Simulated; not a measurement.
**3-layer alpha-Ga2S3 ferroelectric layer (AB) in a perpendicular field**

Aim: how the 3-layer alpha-Ga2S3 ferroelectric layer (AB) screens a field along its normal, and what the field does to its bands. A positive field points along +c.

Main program and level: unnamed code; plane-wave DFT, PBE-D3(BJ), built-in PAW.

**1. The structure**

The cell holds 15 atoms: 9 S and 6 Ga. Cell: a = 3.650 Å, b = 3.650 Å, c = 80.213 Å, α = 90.0°, β = 90.0°, γ = 120.0°. Regions: layer 1: alpha-Ga2S3 ferroelectric layer, 5 atoms (3 S and 2 Ga); layer 2: alpha-Ga2S3 ferroelectric layer, 5 atoms (3 S and 2 Ga); layer 3: alpha-Ga2S3 ferroelectric layer, 5 atoms (3 S and 2 Ga). Vacuum lies along c.

**2. Relaxing the slab**

The starting cell is a guess, so the in-plane lattice and the atoms are relaxed first, with the slab cut off from its images along the normal.

input.yaml

```yaml
crystal:
  lattice:
    - [3.65, 0.0, 0.0]
    - [-1.825, 3.1609927238, 0.0]
    - [0.0, 0.0, 80.2128564586]
  atoms:
    - { symbol: S, position: [0.0, 0.0, 0.3465778583] }
    - { symbol: Ga, position: [0.3333333333, 0.6666666667, 0.3606342661] }
    - { symbol: S, position: [0.3333333333, 0.6666666667, 0.3889339689] }
    - { symbol: Ga, position: [0.6666666667, 0.3333333333, 0.4083420904] }
    - { symbol: S, position: [0.0, 0.0, 0.4239256272] }
    - { symbol: S, position: [0.6666666667, 0.3333333333, 0.4613261156] }
    - { symbol: Ga, position: [0.0, 0.0, 0.4753825233] }
    - { symbol: S, position: [0.0, 0.0, 0.5036822262] }
    - { symbol: Ga, position: [0.3333333333, 0.6666666667, 0.5230903476] }
    - { symbol: S, position: [0.6666666667, 0.3333333333, 0.5386738844] }
    - { symbol: S, position: [0.0, 0.0, 0.5760743728] }
    - { symbol: Ga, position: [0.3333333333, 0.6666666667, 0.5901307805] }
    - { symbol: S, position: [0.3333333333, 0.6666666667, 0.6184304834] }
    - { symbol: Ga, position: [0.6666666667, 0.3333333333, 0.6378386049] }
    - { symbol: S, position: [0.0, 0.0, 0.6534221417] }
  periodic: [true, true, false]
kpoints:
  mp_grid: { grid: [12, 12, 1] }
hamiltonian:
  xc: pbe
  dispersion: d3bj
scf:
  occupations: { method: fermi_dirac, width: 0.05 }
  convergence: { dr2_threshold: 1.0e-09 }
relax:
  f_tol: 0.004
  max_steps: 90
  cell: {}
output:
  write_potential: true
  write_density: true
  volumetric_format: npy
```

Command:

```bash
$ dft run input.yaml --threads 8 --pin off --max-ram 12288MiB --backend cpu --events-out ev --progress --plain --runs-dir out
```

Numbers of over 12 decimals in the logs are rounded to 6 here.

What it wrote:

```text
Warning: relax.cell: scf.convergence.dr2_threshold = 1e-9 eV is looser than the 1.25203473143e-10 eV advised for a relaxation that steers and ends on the stress (1e-10 eV for each atom of the cell: 15, times the square of relax.cell.stress_2d_tol = 0.05 N/m over 34.6 Å (the atoms' height at the walk's start and 5 Å past either face), 1.445e-2 GPa, over a crystal's default 0.05). What an SCF threshold leaves in a stress goes as its square root, and in the free energy as the threshold itself, and one threshold admits the most on a small cell: [figures from the program's tests cut] Set scf.convergence.dr2_threshold to 1.25203473143e-10 eV or tighter. [rest of the remark cut]
Engine: dft, aarch64-unknown-linux-gnu
Pseudopotentials: kind: paw
Pseudopotential: S, paw, valence charge 6, recommended cutoff 420 eV (normal), S.paw
Pseudopotential: Ga, paw, valence charge 13, recommended cutoff 420 eV (normal), Ga.paw
Functional definition: PBE
  parameter kappa = 0.804
  parameter beta = 0.066725
  exchange = pbe_x(kappa = kappa, mu = beta*pi^2/3)
  correlation = pbe_c(beta = beta)
Crystal: 15 atoms, lattice volume = 925.466 Å³
Basis set: ecut = 420 eV, 17813 PW (Γ), exchange–correlation on 50×50×1080 points (8 copies of the dense FFT grid, shifted against one another)
Bands: 81, of which v1, the nominal top of the filled ones, is band 66 counted from 1 (65 counted from 0)
Symmetry: 6 space group operations
Space group: P3m1 (ITA 156), of the structure as read, at distance tolerance 9.7e-5 Å
k-points: 19 of 144 (time reversal used)
Non-local potential: S, projectors of the file, l = 0: 2, l = 1: 2, l = 2: 2
Non-local potential: Ga, projectors of the file, l = 0: 2, l = 1: 2, l = 2: 3, l = 3: 1
PAW form: soft (Blöchl's): semilocal exchange-correlation on the pseudo side does not see the compensation charge
PAW one-centre angular grid: S, 110 points (default); XC on 64 Gauss nodes
PAW one-centre angular grid: Ga, 590 points (default); XC on 64 Gauss nodes
Initial density: superposition of atomic densities (neutral atoms: chi_scale 0, normalization atom), corrected by the library's trained network
Initial wavefunctions: pseudopotential atomic-orbital guess
Functional: x = pbe(κ = 0.804, μ = 0.219515), c = pbe(β = 0.066725)
SCF iter   1: F=—  HF=-30829.439649 eV  |F-HF|=—  |Δ(HF+E_count)|=         —  Δρ=1.29e-3  dr2=1.21e0  ethr=1.77e-3  ⟨swp⟩=9.9  Hψ=8670  notcnv=0  defer=37
preconditioner: auto → Resta (q_TF=auto, 1.972 Å⁻¹)  ε∞=2.1  [insulator: Δε(μ)=1.025 eV  Ē_g=13.491 eV  σ=0.050 eV  W_gap=1.00  n_scr=50 (ndim 8)  ℏωp=14.0 eV  f_vac=0.651  D(μ)=0.00/eV (n_scr^D=0)  ε∞_Penn≈2.1  vacuum switching on, ρ_ref=1.3e-2 e/Å³]
SCF iter   2: F=—  HF=-30840.617141 eV  |F-HF|=—  |Δ(HF+E_count)|=    1.12e1  Δρ=4.11e-2  dr2=4.05e3  ethr=9.20e-4  ⟨swp⟩=5.8  Hψ=2717  notcnv=0  defer=148  recentre
preconditioner: auto → LDOS  [metal: Δε(μ)=0.051 eV  Ē_g=12.968 eV  σ=0.050 eV  W_gap=0.24  n_scr=50 (ndim 8)  ℏωp=14.0 eV  f_vac=0.651  D(μ)=5.56/eV (n_scr^D=26)  β→1.0]
SCF iter   3: F=—  HF=-30829.420719 eV  |F-HF|=—  |Δ(HF+E_count)|=    1.12e1  Δρ=7.54e-4  dr2=9.51e-1  ethr=9.20e-4  ⟨swp⟩=4.4  Hψ=2675  notcnv=0  defer=52
SCF iter   4: F=—  HF=-30829.413351 eV  |F-HF|=—  |Δ(HF+E_count)|=   7.37e-3  Δρ=8.11e-4  dr2=9.08e-1  ethr=7.21e-4  ⟨swp⟩=1.9  Hψ=1826  notcnv=0  defer=64
SCF iter   5: F=—  HF=-30829.411357 eV  |F-HF|=—  |Δ(HF+E_count)|=   1.99e-3  Δρ=6.12e-4  dr2=8.82e-1  ethr=6.88e-4  ⟨swp⟩=1.8  Hψ=1602  notcnv=0  defer=63
SCF iter   6: F=—  HF=-30829.401186 eV  |F-HF|=—  |Δ(HF+E_count)|=   1.02e-2  Δρ=5.79e-4  dr2=8.08e-1  ethr=6.68e-4  ⟨swp⟩=1.7  Hψ=1594  notcnv=0  defer=65
SCF iter   7: F=—  HF=-30829.389152 eV  |F-HF|=—  |Δ(HF+E_count)|=   1.20e-2  Δρ=5.91e-4  dr2=7.44e-1  ethr=6.12e-4  ⟨swp⟩=1.6  Hψ=1787  notcnv=0  defer=71
SCF iter   8: F=—  HF=-30829.382493 eV  |F-HF|=—  |Δ(HF+E_count)|=   6.66e-3  Δρ=5.25e-4  dr2=6.86e-1  ethr=5.64e-4  ⟨swp⟩=1.4  Hψ=1562  notcnv=0  defer=78
SCF iter   9: F=—  HF=-30829.374613 eV  |F-HF|=—  |Δ(HF+E_count)|=   7.88e-3  Δρ=5.19e-4  dr2=6.36e-1  ethr=5.20e-4  ⟨swp⟩=1.5  Hψ=1464  notcnv=0  defer=79
SCF iter  10: F=—  HF=-30829.360394 eV  |F-HF|=—  |Δ(HF+E_count)|=   1.42e-2  Δρ=4.99e-4  dr2=5.11e-1  ethr=4.82e-4  ⟨swp⟩=1.6  Hψ=1541  notcnv=0  defer=80
SCF iter  11: F=—  HF=-30829.338836 eV  |F-HF|=—  |Δ(HF+E_count)|=   2.16e-2  Δρ=6.28e-4  dr2=3.25e-1  ethr=3.87e-4  ⟨swp⟩=2.0  Hψ=1963  notcnv=0  defer=120
SCF iter  12: F=—  HF=-30829.324805 eV  |F-HF|=—  |Δ(HF+E_count)|=   1.40e-2  Δρ=1.67e-3  dr2=2.46e0  ethr=2.46e-4  ⟨swp⟩=4.4  Hψ=2965  notcnv=0  defer=135  recentre
SCF iter  13: F=—  HF=-30829.338783 eV  |F-HF|=—  |Δ(HF+E_count)|=   1.40e-2  Δρ=4.69e-4  dr2=3.91e-1  ethr=2.46e-4  ⟨swp⟩=3.3  Hψ=2142  notcnv=0  defer=116
SCF iter  14: F=—  HF=-30829.326244 eV  |F-HF|=—  |Δ(HF+E_count)|=   1.25e-2  Δρ=4.76e-4  dr2=3.13e-1  ethr=2.46e-4  ⟨swp⟩=1.2  Hψ=1799  notcnv=0  defer=117
SCF iter  15: F=—  HF=-30829.309098 eV  |F-HF|=—  |Δ(HF+E_count)|=   1.71e-2  Δρ=3.75e-4  dr2=1.82e-1  ethr=2.37e-4  ⟨swp⟩=1.2  Hψ=1421  notcnv=0  defer=117
SCF iter  16: F=—  HF=-30829.303984 eV  |F-HF|=—  |Δ(HF+E_count)|=   5.11e-3  Δρ=1.69e-4  dr2=2.66e-2  ethr=1.38e-4  ⟨swp⟩=1.9  Hψ=1909  notcnv=0  defer=116
SCF iter  17: F=—  HF=-30829.306709 eV  |F-HF|=—  |Δ(HF+E_count)|=   2.72e-3  Δρ=4.59e-4  dr2=3.39e-1  ethr=2.02e-5  ⟨swp⟩=1.9  Hψ=1795  notcnv=0  defer=116  recentre
SCF iter  18: F=—  HF=-30829.304714 eV  |F-HF|=—  |Δ(HF+E_count)|=   2.00e-3  Δρ=1.97e-4  dr2=6.05e-2  ethr=2.02e-5  ⟨swp⟩=1.3  Hψ=1453  notcnv=0  defer=116
SCF iter  19: F=—  HF=-30829.303855 eV  |F-HF|=—  |Δ(HF+E_count)|=   8.59e-4  Δρ=1.43e-4  dr2=3.31e-2  ethr=2.02e-5  ⟨swp⟩=1.3  Hψ=1819  notcnv=0  defer=119
SCF iter  20: F=—  HF=-30829.303528 eV  |F-HF|=—  |Δ(HF+E_count)|=   3.26e-4  Δρ=5.54e-5  dr2=4.70e-3  ethr=2.02e-5  ⟨swp⟩=1.3  Hψ=1431  notcnv=0  defer=119
SCF iter  21: F=—  HF=-30829.303576 eV  |F-HF|=—  |Δ(HF+E_count)|=   4.76e-5  Δρ=7.46e-5  dr2=9.17e-3  ethr=3.56e-6  ⟨swp⟩=1.5  Hψ=1573  notcnv=0  defer=119
SCF iter  22: F=—  HF=-30829.303458 eV  |F-HF|=—  |Δ(HF+E_count)|=   1.18e-4  Δρ=4.91e-6  dr2=5.10e-6  ethr=3.56e-6  ⟨swp⟩=1.2  Hψ=1431  notcnv=0  defer=119
SCF iter  23: F=—  HF=-30829.303762 eV  |F-HF|=—  |Δ(HF+E_count)|=   3.04e-4  Δρ=4.13e-6  dr2=9.64e-7  ethr=3.86e-9  ⟨swp⟩=2.8  Hψ=2371  notcnv=0  defer=119
SCF iter  24: F=—  HF=-30829.303762 eV  |F-HF|=—  |Δ(HF+E_count)|=   2.69e-7  Δρ=4.28e-6  dr2=1.41e-5  ethr=7.31e-10  ⟨swp⟩=2.5  Hψ=2206  notcnv=0  defer=119  recentre
[...]
relax step   6: F+E_penalty+E_count = -30829.75031179 eV  Δ(F+E_penalty+E_count) = -5.116e-5 eV  max|allowed force component| = 8.309e-3 eV/Å  Δτ_max = 0.0178 Å  P = -0.008 N/m  Ω = 902.132 Å³  energy of the carried Pulay correction = +1.516e-3 eV  fix = [c, alpha, beta]  reactions: c -0.000 N/m  (11 SCF iters, accepted)
[...]
relax step   7: F+E_penalty+E_count = -30829.75033385 eV  Δ(F+E_penalty+E_count) = -2.206e-5 eV  max|allowed force component| = 3.512e-3 eV/Å  Δτ_max = 0.0069 Å  P = -0.011 N/m  Ω = 902.177 Å³  energy of the carried Pulay correction = +1.513e-3 eV  fix = [c, alpha, beta]  reactions: c -0.000 N/m  (9 SCF iters, accepted)
Initial wavefunctions: pseudopotential atomic-orbital guess (no wavefunctions were taken with the density)
iter 1 solved again at ethr=1.28e-7 eV; its pass at ethr=3.10e-3 eV (dr2=1.69e-4 eV) is discarded
SCF iter   1: F=—  HF=-30829.748631 eV  |F-HF|=—  |Δ(HF+E_count)|=         —  Δρ=1.61e-5  dr2=7.95e-7  ethr=1.28e-7  ⟨swp⟩=6.3  Hψ=16971  notcnv=0
SCF iter   2: F=—  HF=-30829.748744 eV  |F-HF|=—  |Δ(HF+E_count)|=   1.13e-4  Δρ=1.30e-5  dr2=7.96e-7  ethr=6.02e-10  ⟨swp⟩=3.3  Hψ=4134  notcnv=0
SCF iter   3: F=—  HF=-30829.748744 eV  |F-HF|=—  |Δ(HF+E_count)|=   6.91e-7  Δρ=7.02e-6  dr2=6.78e-7  ethr=6.02e-10  ⟨swp⟩=2.0  Hψ=2796  notcnv=0
SCF iter   4: F=—  HF=-30829.748743 eV  |F-HF|=—  |Δ(HF+E_count)|=   2.78e-7  Δρ=3.20e-6  dr2=6.71e-7  ethr=5.13e-10  ⟨swp⟩=2.9  Hψ=3060  notcnv=0
SCF iter   5: F=—  HF=-30829.748743 eV  |F-HF|=—  |Δ(HF+E_count)|=   1.04e-7  Δρ=7.56e-7  dr2=4.16e-8  ethr=5.09e-10  ⟨swp⟩=2.9  Hψ=2998  notcnv=0
SCF iter   6: F=—  HF=-30829.748743 eV  |F-HF|=—  |Δ(HF+E_count)|=   4.00e-9  Δρ=3.00e-7  dr2=1.09e-8  ethr=3.15e-11  ⟨swp⟩=2.4  Hψ=2791  notcnv=0
iter 7 met the thresholds in force, and the SCF goes on: an eigenvalue changes by 2.10 meV, over its tolerance of 1.25 meV (output.eigenvalues, Limitations)
SCF iter   7: F=-30829.748743 eV  HF=-30829.748743 eV  |F-HF|=1.17e-9  |Δ(HF+E_count)|=  1.09e-10  Δρ=8.82e-8  dr2=6.96e-10  ethr=1.00e-12  ⟨swp⟩=15.2  Hψ=14740  notcnv=0
SCF iter   8: F=-30829.748743 eV  HF=-30829.748743 eV  |F-HF|=1.28e-9  |Δ(HF+E_count)|=   1.06e-9  Δρ=3.20e-8  dr2=5.06e-11  ethr=1.00e-12  ⟨swp⟩=7.9  Hψ=9989  notcnv=0
SCF 8 converged in 8 iterations: F = -30829.748743 eV  dr2 = 5.06e-11
relax step   8: F+E_penalty+E_count = -30829.74874319 eV  Δ(F+E_penalty+E_count) = +1.591e-3 eV  max|allowed force component| = 3.526e-3 eV/Å  Δτ_max = 0.0000 Å  P = -0.005 N/m  Ω = 902.177 Å³  fix = [c, alpha, beta]  reactions: c -0.000 N/m  stress off target by 5.31e-3 N/m on what of the cell is left free  SCF on the basis re-selected at this cell (its energy is not comparable with the rows above)  (8 SCF iters)
basis re-selected at this cell: Δ(F+E_penalty+E_count) = +1.591e-3 eV, ΔP = +0.005 N/m vs the last step (what re-selecting the basis moved, of the pressure what is left beyond the Pulay correction that the steps carried, after the strain that the cell walked since its last selection, with what the two solves' SCF thresholds leave and, on support functions, any second-order correction that the steps lacked; it is no m [...]
WARN: The output density's exchange-correlation potential varies sharply where the density is thin. Do not read a vacuum level from v_tot or v_xc, or from such a field of the output density. On a cell that repeats whose density bears no net charge and no dipole along the vacuum's axis use v_es (v_loc + v_h of the components); under efield.dipole_correction with no amplitude use v_es + v_field, which holds any externa [...]
SCF converged after 8 iterations
an eigenvalue changed by more than its tolerance at an iteration that met the thresholds in force, so the SCF went on 1 time: the last check found none over its tolerance
Free energy (F): -30829.748743 eV
Harris-Foulkes:  -30829.748743 eV  (|F-HF|=1.28e-9)
Internal energy: -30829.740869 eV  (E = F + TS)
E sigma→0 (E₀):  -30829.744806 eV
Entropy (-TS):   -0.007874 eV (-0.525 meV/atom)
Fermi energy:    -5.167317 eV
--- Per-component energies (eV) ---
  E_band       = -2058.247896
  E_kinetic    = 1654.780751
  E_local      = -1591156.297376  (includes V_loc(G=0)·N_el)
  E_nonlocal   = 2823.465128
  E_hartree    = 794148.645818
  E_xc         = -1283.554594
  E_vxc        = -1129.222689  (∫ρ·V_xc dr)
  E_paw        = -17357.129767  (= ΣΔE_a)
  E_vpaw       = -2548.265971  (= ΣTr[D̂ρ^β])
  E_aug_tail   = -0.000637  (compensation charges beyond the density's cutoff)
  E_ewald      = 780344.517810
  E_disp       = -4.168001  (pairwise vdW)
  E_smearing   = -0.007874  (= −TS)
  E_closure    = 0.000000  (closes the sum)
  Σ components = -30829.748743   (vs F -30829.748743, Δ=0.00e0)
--- Forces (eV/Å), atoms counted from 1 ---
  atom   1  S      0.00000000    -0.00000000     0.00232828
  atom   2  Ga     0.00000000     0.00000000    -0.00352633
  atom   3  S      0.00000000    -0.00000000    -0.00105000
  atom   4  Ga     0.00000000    -0.00000000     0.00018638
  atom   5  S      0.00000000     0.00000000     0.00296726
  atom   6  S      0.00000000    -0.00000000     0.00096239
  atom   7  Ga     0.00000000     0.00000000    -0.00322012
  atom   8  S     -0.00000000    -0.00000000     0.00055210
  atom   9  Ga     0.00000000    -0.00000000    -0.00016522
  atom  10  S      0.00000000     0.00000000    -0.00040934
  atom  11  S      0.00000000    -0.00000000     0.00344285
  atom  12  Ga     0.00000000     0.00000000    -0.00268315
  atom  13  S     -0.00000000    -0.00000000    -0.00007671
  atom  14  Ga     0.00000000    -0.00000000    -0.00035910
  atom  15  S      0.00000000     0.00000000     0.00104503
  max |Σ_I F_I| component: 5.71e-6 eV/Å
--- 2D stress c σ (N/m, compression-positive) ---
       -0.005310      -0.000000      -0.000000
       -0.000000      -0.005310      -0.000000
       -0.000000      -0.000000      -0.000000
  P = ½ c Tr σ = -0.0053 N/m
--- Band table (eV; the first three rows and the last of 19) ---
  k-point 0: bands = [... 62 lower, -5.5542, -5.5542, -5.4408, -5.4408, -5.1371, -4.2361, -3.6634, -3.3956, ... 11 higher]
  k-point 1: bands = [... 62 lower, -6.0673, -5.8529, -5.6100, -5.2880, -4.7515, -3.8455, -3.4030, -2.9987, ... 11 higher]
  k-point 2: bands = [... 62 lower, -6.2296, -6.1227, -6.0199, -5.2447, -4.2586, -3.4435, -3.3321, -2.6518, ... 11 higher]
  k-point 18: bands = [... 62 lower, -7.3879, -7.1435, -6.5796, -5.6496, -4.3921, -3.7022, -3.5226, -2.7080, ... 11 higher]
  the weakly bound empty levels are not read free of the cell's end (no_gap_told)
--- Relaxed structure (7 steps of the walk, 7 accepted, 1 SCFs on fresh bases) ---
  F+E_penalty+E_count = -30829.74874319 eV   max|allowed force component| = 3.526e-3 eV/Å   (the final SCF, on the basis selected at the relaxed cell)
  cell:  # Å, volume = 902.1768 Å³
    - [3.603782, 0.0, 0]
    - [-1.801891, 3.120967, 0]
    - [0, 0, 80.2128564586]
  atoms:
    - { symbol: S, position: [-1.9737298215271123e-17, -1.973729821365553e-17, 0.351036] }
    - { symbol: Ga, position: [0.333333, 0.666667, 0.364229] }
    - { symbol: S, position: [0.333333, 0.666667, 0.391722] }
    - { symbol: Ga, position: [0.666667, 0.333333, 0.410726] }
    - { symbol: S, position: [-1.9737298215271123e-17, -1.9737298213655533e-17, 0.425070] }
    - { symbol: S, position: [0.666667, 0.333333, 0.463316] }
    - { symbol: Ga, position: [-1.9737298215271126e-17, -1.973729821365554e-17, 0.476360] }
    - { symbol: S, position: [-1.9737298215271126e-17, -1.973729821365554e-17, 0.503900] }
    - { symbol: Ga, position: [0.333333, 0.666667, 0.522825] }
    - { symbol: S, position: [0.666667, 0.333333, 0.537196] }
    - { symbol: S, position: [-1.9737298215271126e-17, -1.973729821365554e-17, 0.574542] }
    - { symbol: Ga, position: [0.333333, 0.666667, 0.587595] }
    - { symbol: S, position: [0.333333, 0.666667, 0.615143] }
    - { symbol: Ga, position: [0.666667, 0.333333, 0.634214] }
    - { symbol: S, position: [-1.9737298215271126e-17, -1.9737298213655542e-17, 0.648591] }
```

Wall time 8 min (8 threads of Arm Neoverse N1, shared host); peak memory 3.4 GiB.

Step by step:

```
step  energy less that of the first step (eV)  largest force component (eV/Å)  volume (Å³)
   1                                   0.0000                          1.0244       925.47
   2                                  -0.3291                          0.5701       925.11
   3                                  -0.4368                          0.1424       906.81
   4                                  -0.4459                          0.0575       900.68
   5                                  -0.4465                          0.0161       901.45
   6                                  -0.4466                          0.0083       902.13
   7                                  -0.4466                          0.0035       902.18
  8*                                  -0.4450                          0.0035       902.18
```

Relaxation steps marked * repeat the geometry before them on a plane-wave basis chosen anew for their cell, so energy and pressure can jump there.

Forces are held to the 6 operations that the run works with; a distortion that breaks them can't arise in this run.

```
cell as run  before  after  change
      a (Å)   3.650  3.604  -1.3 %
      b (Å)   3.650  3.604  -1.3 %
```

The atoms that moved most (Å, along periodic axes as changes of fractional coordinates times the final cell, across vacuum about the mean position):

```
atom     dx     dy      dz  length
 S15  0.000  0.000  -0.387   0.387
  S1  0.000  0.000   0.358   0.358
Ga14  0.000  0.000  -0.291   0.291
 Ga2  0.000  0.000   0.288   0.288
 S13  0.000  0.000  -0.264   0.264
  S3  0.000  0.000   0.224   0.224
Ga12  0.000  0.000  -0.203   0.203
 Ga4  0.000  0.000   0.191   0.191
```

This step gave:

| Property | Result |
| --- | --- |
| energy at zero smearing | -30829.7448 eV |

The lattice constant a goes from 3.650 to 3.604 Å.

(Part 1 of 3 ends here.)

[Logs are printed without paths, hosts, clocks, repeated set-up lines and the standing remarks that a program may print on its own settings, such as how far it seeks lower states.]

[Hosts, paths, dates, database ids (printed as entryN), source tags and the programs' standing remarks are cut or masked in the printed files.]

[Maps of the electrostatic potential energy from the program leave out the sawtooth potential of an applied field or a dipole correction, so their vacuum need not be flat; planar profiles and work functions include it.]
